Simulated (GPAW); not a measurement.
**zinc-blende (ZnTe)₁₋ₓ(CdTe)ₓ at x = 0.25: the Te K absorption edge**

Aim: the Te K edge in zinc-blende (ZnTe)₁₋ₓ(CdTe)ₓ at x = 0.25, one member of a composition series.

Calculated with GPAW 26.7.0; X-ray absorption from dipole matrix elements to empty bands, plane-wave PAW LDA.

## 1. Set-up

The cell holds 16 atoms: 6 Zn, 8 Te and 2 Cd. Cell: a = 8.766 Å, b = 8.766 Å, c = 8.766 Å, α = 60.0°, β = 60.0°, γ = 60.0°. 16-atom zinc-blende cell, 2 of 8 Zn sites taken by Cd at random, lattice constants typed for the ends and interpolated (Vegard).

## 2. Relaxation

Bond lengths around the absorber set the edge shape, so the atoms are relaxed before any spectrum.

Contents of relax.py:

```python
import numpy as np
from ase import Atoms
from ase.parallel import parprint, paropen
from gpaw import GPAW, PW, FermiDirac, Mixer, MixerDif, setup_paths
from ase.optimize import BFGS

atoms = Atoms('ZnTeCdTeZnTeZnTeZnTeZnTeZnTeCdTe',
    cell=[[0, 6.19825, 6.19825],
     [6.19825, 0, 6.19825],
     [6.19825, 6.19825, 0]],
    scaled_positions=[[0.000462, 0.000342, 0.000689],
     [0.125979, 0.128907, 0.125095],
     [0.998959, 0.999297, 0.497546],
     [0.124621, 0.124811, 0.626277],
     [0.001072, 0.501604, 0.000378],
     [0.124836, 0.624781, 0.124211],
     [0.001102, 0.498264, 0.497059],
     [0.128603, 0.624568, 0.621306],
     [0.499977, 0.998316, 0.997169],
     [0.622051, 0.123772, 0.125868],
     [0.498349, 0.00463, 0.499746],
     [0.626136, 0.124744, 0.622788],
     [0.499441, 0.498813, 0.003159],
     [0.625104, 0.624717, 0.124111],
     [0.503494, 0.503095, 0.49973],
     [0.622342, 0.624414, 0.625909]],
    pbc=True)
atoms.calc = GPAW(legacy_gpaw=True, mode=PW(400, force_complex_dtype=True), xc='LDA', setups={},
    kpts={'size': (3, 3, 3), 'gamma': True}, occupations=FermiDirac(0.08),
    charge=0, mixer=Mixer(0.1, 5, 50), maxiter=150,
    convergence={'density': 0.0001, 'eigenstates': 1e-6}, txt='relax.txt')
steps = []
opt = BFGS(atoms, logfile='-')
opt.attach(lambda: steps.append([atoms.get_potential_energy(), float(np.linalg.norm(atoms.get_forces(), axis=1).max())]))
done = opt.run(fmax=0.05, steps=30)
out = dict(done=bool(done), steps=steps, frac=atoms.get_scaled_positions().tolist())
import json
with paropen('out.json', 'w') as f:
    json.dump(out, f)
```

The run is started by

```
$ OMP_NUM_THREADS=1 mpirun -n 4 gpaw python relax.py
```

Numbers of over 12 decimals in the logs are rounded to 6 here.

What it wrote:

```text
Input parameters:
  convergence: {density: 0.0001,
                eigenstates: 1e-06}
  kpts: {gamma: True,
         size: (3, 3, 3)}
  maxiter: 150
  mixer: {backend: pulay,
          beta: 0.1,
          method: separate,
          nmaxold: 5,
          weight: 50}
  mode: {ecut: 400.0,
         force_complex_dtype: True,
         name: pw}
  occupations: {fixmagmom: False,
                name: fermi-dirac,
[...]
14 Cd   -0.00071   -0.00805   -0.00555
 15 Te   -0.02998   -0.02106   -0.02473
Step     Time          Energy          fmax
BFGS:    0 01:59:23      -51.186623        1.457358
BFGS:    1 02:00:04      -51.290249        1.180568
BFGS:    2 02:01:04      -51.563383        0.169949
BFGS:    3 02:01:45      -51.566808        0.139358
BFGS:    4 02:02:15      -51.568172        0.108235
BFGS:    5 02:03:04      -51.570663        0.069622
BFGS:    6 02:03:33      -51.571440        0.048867
[key lines of the parts left out:]
Converged after 5 iterations.
Dipole moment: (-41.563684, -41.675481, -38.974203) |e|*Ang
Free energy:    -51.571440
Fermi level: 4.09267
```

Run time: 5.6 min. Hardware: 4 MPI ranks of Intel Xeon Platinum 8259CL at 2.50GHz (Skylake/Cascade Lake), shared host; peak memory 0.42 GiB; 22 min of CPU time.

In 6 steps the energy fell by 385 meV (energies extrapolated to zero smearing) and the largest force to 0.049 eV/Å. Atom 8 (Te; the text counts from 1, the script from 0) is among those that moved most, by 0.14 Å.

## 3. Ground state of the crystal

The ground state comes first: it tells whether the system has a gap, which decides how the excited electron is treated.

Contents of scf.py:

```python
import numpy as np
from ase import Atoms
from ase.parallel import parprint, paropen
from gpaw import GPAW, PW, FermiDirac, Mixer, MixerDif, setup_paths
from gpaw.test import gen
setup_paths.insert(0, '.')
gen('Te', name='nch1s', xcname='LDA', corehole=(1, 0, 0), write_xml=True)
from gpaw.mpi import world
world.barrier()

atoms = Atoms('ZnTeCdTeZnTeZnTeZnTeZnTeZnTeCdTe',
    cell=[[0, 6.19825, 6.19825],
     [6.19825, 0, 6.19825],
     [6.19825, 6.19825, 0]],
    scaled_positions=[[0.9991887, 0.0012437, 0.001123],
     [0.1300372, 0.1314564, 0.1100148],
     [0.0014204, 0.9997034, 0.4981986],
     [0.1285339, 0.129246, 0.6299245],
     [0.0007192, 0.5022151, 0.9983129],
     [0.1248198, 0.6258872, 0.124691],
     [0.9996836, 0.4990515, 0.4988759],
     [0.1166139, 0.6140647, 0.6331271],
     [0.5000442, 0.9990728, 0.9986393],
     [0.6242408, 0.1238489, 0.1250421],
     [0.49842, 0.0016715, 0.4993172],
     [0.6155177, 0.1162344, 0.6333183],
     [0.499783, 0.4981747, 0.0016095],
     [0.6307168, 0.629468, 0.1102489],
     [0.5029669, 0.5024344, 0.4983814],
     [0.6297219, 0.6311229, 0.6304181]],
    pbc=True)
atoms.calc = calc = GPAW(legacy_gpaw=True, mode=PW(400, force_complex_dtype=True), xc='LDA', setups={1: 'nch1s'},
    kpts={'size': (2, 2, 2), 'gamma': True}, occupations=FermiDirac(0.05),
    charge=0, mixer=Mixer(0.1, 5, 50), maxiter=150,
    convergence={'density': 0.0001, 'eigenstates': 1e-6}, txt='scf.txt')
energy = atoms.get_potential_energy() + calc.get_reference_energy()
ef = calc.get_fermi_level()
out = dict(energy=energy, fermi=ef, forces=atoms.get_forces().tolist())
parprint(f'all-electron energy {energy:.4f} eV, Fermi level {ef:.4f} eV')
ev = np.array([[calc.get_eigenvalues(k, s) for k in range(len(calc.get_ibz_k_points()))] for s in range(calc.get_number_of_spins())])
out['homo'], out['lumo'], out['counts'] = ev[ev < ef].max(), ev[ev > ef].min(), sorted(set((ev < ef).sum((0, 2)).tolist()))
out['filled'] = (ev[:, 0] < ef).sum(1).tolist()
import json
with paropen('out.json', 'w') as f:
    json.dump(out, f)
```

The run is started by

```
$ OMP_NUM_THREADS=1 mpirun -n 4 gpaw python scf.py
```

What it wrote:

```text
Input parameters:
  convergence: {density: 0.0001,
                eigenstates: 1e-06}
  kpts: {gamma: True,
         size: (2, 2, 2)}
  maxiter: 150
  mixer: {backend: pulay,
          beta: 0.1,
          method: separate,
          nmaxold: 5,
          weight: 50}
  mode: {ecut: 400.0,
         force_complex_dtype: True,
         name: pw}
  occupations: {fixmagmom: False,
                name: fermi-dirac,
                width: 0.05}
  setups: {1: nch1s}

Initialize ...

[... PAW data sets ...]

Reference energy: -2073899.312672  # eV

Spin-paired calculation

[... convergence settings ...]
Symmetries present (total): 1
  [... symmetry matrices ...]

8 k-points: 2 x 2 x 2 Monkhorst-Pack grid + [1/4,1/4,1/4]
8 k-points in the irreducible part of the Brillouin zone
       k-points in crystal coordinates                weights
   0:     0.00000000    0.00000000    0.00000000          1/8
   1:     0.00000000    0.00000000    0.50000000          1/8
   2:     0.00000000    0.50000000    0.00000000          1/8
   3:     0.00000000    0.50000000    0.50000000          1/8
   4:     0.50000000    0.00000000    0.00000000          1/8
   5:     0.50000000    0.00000000    0.50000000          1/8
   6:     0.50000000    0.50000000    0.00000000          1/8
   7:     0.50000000    0.50000000    0.50000000          1/8

Wave functions: Plane wave expansion
  Cutoff energy: 400.000 eV
  Number of coefficients (min, max): 8616, 8657
  Pulay-stress correction: 0.000000 eV/Ang^3 (de/decut=0.000000)
  Using FFTW library
  Wavefunction extrapolation:
    Improved wavefunction reuse through dual PAW basis

Occupation numbers: Fermi-Dirac:
  width: 0.0500  # eV

Eigensolver
   Davidson(niter=2)

Densities:
  Coarse grid: 42*42*42 grid
  Fine grid: 84*84*84 grid
  Total Charge: 0.000000

Density mixing:
  Method: separate
  Backend: pulay
  Linear mixing parameter: 0.1
  old densities: 5
  Width of damping distribution: 1.1
  Damping of long wavelength oscillations: 50

[... Hamiltonian set-up ...]
Number of atoms: 16
Number of atomic orbitals: 104
Number of bands in calculation: 91
Number of valence electrons: 144
Bands to converge: occupied

... initialized

Initializing position-dependent things.

Density initialized from atomic densities
Creating initial wave functions:
  91 bands from LCAO basis set

                           Zn             Zn

                              Te

                    Te
          Zn             Cd
                      Te
                Zn             Cd
             Te             Te
                 Zn              Zn
                  Te

                    Te
           Te

Atomic positions and initial magnetic moments

Positions:
   0 Zn     0.014669    6.200182    6.200930    ( 0.0000,  0.0000,  0.0000)
   1 Te     1.496699    1.487902    1.620803    ( 0.0000,  0.0000,  0.0000)
   2 Cd     9.284371    3.096763    6.205216    ( 0.0000,  0.0000,  0.0000)
   3 Te     4.705529    4.701115    1.597784    ( 0.0000,  0.0000,  0.0000)
   4 Zn     9.300648    6.192251    3.117313    ( 0.0000,  0.0000,  0.0000)
   5 Te     4.652271    1.546530    4.653070    ( 0.0000,  0.0000,  0.0000)
   6 Zn     6.185404    9.288446    9.289535    ( 0.0000,  0.0000,  0.0000)
[...]
13 Te     4.584950    4.592691    7.810940    ( 0.0000,  0.0000,  0.0000)
  14 Cd     6.203307    6.206607    6.231729    ( 0.0000,  0.0000,  0.0000)
  15 Te     7.819347    7.810663    7.815031    ( 0.0000,  0.0000,  0.0000)

Unit cell:
           periodic     x           y           z      points  spacing
  1. axis:    yes    0.000000    6.198250    6.198250    42     0.1704
  2. axis:    yes    6.198250    0.000000    6.198250    42     0.1704
  3. axis:    yes    6.198250    6.198250    0.000000    42     0.1704

  Lengths:   8.765649   8.765649   8.765649
  Angles:   60.000000  60.000000  60.000000

Effective grid spacing dv^(1/3) = 0.1859

iter:   1   -51.452025
iter:   2   -51.788887   -0.49  -1.30
iter:   3   -51.040880   -1.48  -1.35
iter:   4   -51.058528   -1.78  -1.53
iter:   5   -50.976480   -2.29  -1.68
iter:   6   -50.960316   -3.31  -2.26
iter:   7   -50.938767c  -3.17  -2.51
iter:   8   -50.937982c  -4.12  -3.03
iter:   9   -50.937555c  -4.39  -3.02
iter:  10   -50.937643c  -5.16  -3.26
iter:  11   -50.937484c  -5.38  -3.40
iter:  12   -50.937449c  -5.60  -3.74
iter:  13   -50.937449c  -6.51c -3.94
iter:  14   -50.937452c  -6.30c -3.99
iter:  15   -50.937437c  -6.49c -4.15c

Converged after 15 iterations.

Dipole moment: (-41.421843, -41.533758, -38.826282) |e|*Ang

Energy contributions relative to reference atoms: (reference = -2073899.312672)

Kinetic:        +96.778725
Potential:      -85.230938
External:        +0.000000
XC:             -63.808060
Entropy (-ST):   -0.000166
Local:           +1.322919
SIC:             +0.000000
--------------------------
Free energy:    -50.937520
Extrapolated:   -50.937437

Showing only first 2 kpts
 Kpt  Band  Eigenvalues  Occupancy
  0    70      3.65429    1.99964
  0    71      3.69830    1.99913
  0    72      4.44405    0.00153
  0    73      5.17825    0.00000

  1    70      3.26696    2.00000
  1    71      3.31770    2.00000
  1    72      5.35597    0.00000
  1    73      5.72302    0.00000

Fermi level: 4.08546

Gap: 0.746 eV
Transition (v -> c):
  (s=0, k=0, n=71, [0.00, 0.00, 0.00]) -> (s=0, k=0, n=72, [0.00, 0.00, 0.00])
No difference between direct/indirect transitions

Forces in eV/Ang:
  0 Zn   -0.01810   -0.01032   -0.01337
  1 Te   -0.00676   -0.00109   -0.01219
  2 Cd    0.00231    0.00302    0.01474
  3 Te    0.00278    0.00135    0.01002
  4 Zn    0.00737    0.02364   -0.01750
  5 Te   -0.00426    0.00297   -0.00536
  6 Zn   -0.00029   -0.00752    0.00235
[...]
13 Te    0.00250   -0.00493   -0.00761
 14 Cd    0.00128   -0.00745   -0.00836
 15 Te   -0.01287   -0.00390   -0.01122
Scalar-relativistic atomic LDA calculation for Te (Tellurium, Z=52)
Core hole in 1s state (1s occupation: 2.0)
750 radial gridpoints.
|------------------------------------------------|
|------------------------------------------------|
[... the atom generator's iteration count ...]

Energy contributions:
-------------------------
Kinetic:    +7100.534129
XC:          -169.800295
Potential: -13716.036721
-------------------------
Total:      -6785.302887

state      eigenvalue         ekin         rmax
-----------------------------------------------
1s^2.0 : -1159.499364  1477.979927        0.018
2s^2.0 :  -177.914127   308.802860        0.102
2p^6.0 :  -159.964965   291.747787        0.081
3s^2.0 :   -35.388430    89.168305        0.293
3p^6.0 :   -29.529919    82.706717        0.286
3d^10.0:   -20.591878    75.475207        0.238
4s^2.0 :    -6.020315    25.005627        0.701
4p^6.0 :    -4.197418    21.412968        0.737
4d^10.0:    -1.532718    15.146638        0.811
5s^2.0 :    -0.563619     3.926703        1.785
5p^4.0 :    -0.224650     2.336002        2.157
-----------------------------------------------
(units: Bohr and Hartree)

Generating PAW setup
Kinetic energy of the core from tauc = 7301.608832681531
Cutoffs:
rc(s)=2.230
rc(p)=2.260
rc(d)=2.340
rc(vbar)=2.160
rc(comp)=2.160
rc(nct)=2.340

Kinetic energy of the core states: 7083.336716
Charge: 0.0
Core electrons: 46.0
Valence electrons: 6.0
Pseudo-core charge: 1.904437
Shape function alpha=2.143
Pseudo-electron charge 8.604208
state    eigenvalue         norm
--------------------------------
5s(2) :    -0.563619     1.261507
*s    :     0.436381
5p(4) :    -0.224650     1.044190
*p    :     0.775350
*d    :     0.000000
--------------------------------

Diagonalizing with gridspacing h=0.050

state   all-electron     PAW
-------------------------------
5s:      -0.563619    -0.566817
5p:      -0.224650    -0.225887
*d:                    0.033165
*f:                    0.071329
-------------------------------
all-electron energy -2073950.2501 eV, Fermi level 4.0855 eV
```

Run time: 56 s. Hardware: 4 MPI ranks; peak memory 0.39 GiB.

The mesh shows a gap of 0.75 eV. The excited electron is kept all the same, so that all members of the series, with or without a gap, are treated alike.

## 4. Reference energy of the cell

The photon energy needs a difference of total energies, so the cell and mesh of the coming hole run are first run without a hole.

Edit scf.py of step 3 so:

```diff
@@ -32,3 +32,3 @@
 atoms.calc = calc = GPAW(legacy_gpaw=True, mode=PW(400, force_complex_dtype=True), xc='LDA', setups={1: 'nch1s'},
-    kpts={'size': (2, 2, 2), 'gamma': True}, occupations=FermiDirac(0.05),
+    kpts={'size': (3, 3, 3), 'gamma': True}, occupations=FermiDirac(0.02),
     charge=0, mixer=Mixer(0.1, 5, 50), maxiter=150,
```

What it wrote:

```text
Input parameters:
  convergence: {density: 0.0001,
                eigenstates: 1e-06}
  kpts: {gamma: True,
         size: (3, 3, 3)}
  maxiter: 150
  mixer: {backend: pulay,
          beta: 0.1,
          method: separate,
          nmaxold: 5,
          weight: 50}
  mode: {ecut: 400.0,
         force_complex_dtype: True,
         name: pw}
  occupations: {fixmagmom: False,
                name: fermi-dirac,
[...]
5s(2) :    -0.563619     1.261507
*s    :     0.436381
5p(4) :    -0.224650     1.044190
*p    :     0.775350
*d    :     0.000000
--------------------------------

Diagonalizing with gridspacing h=0.050

state   all-electron     PAW
-------------------------------
5s:      -0.563619    -0.566817
5p:      -0.224650    -0.225887
*d:                    0.033165
*f:                    0.071329
-------------------------------
all-electron energy -2073950.8839 eV, Fermi level 4.0553 eV
[key lines of the parts left out:]
Converged after 15 iterations.
Dipole moment: (-41.565142, -41.676946, -38.975116) |e|*Ang
Free energy:    -51.571275
Fermi level: 4.05531
```

The job ended after 99 s (4 MPI ranks; peak memory 0.41 GiB; 6.6 min of CPU time).

Reference energy: -2073950.884 eV with the cores included.

(Continued in part 2 of 3.)

[Banner, clock and machine lines of the logs are left out without a mark of their own.]

[Logs are printed without paths, hosts, clocks, repeated set-up lines and the standing remarks that a program may print on its own settings, such as how far it seeks lower states.]

[Hosts, paths, dates, database ids (printed as entryN), source tags and the programs' standing remarks are cut or masked in the printed files.]

[Lists of maxima count a maximum above −3 eV only where it reaches 4 % of the highest in the window and stands out from its surroundings by 2 % of it (1.5 % where it reaches 55 %); shoulders and weaker maxima are passed over, and of the rest the first, up to two pre-edge ones and the few strongest are named.]
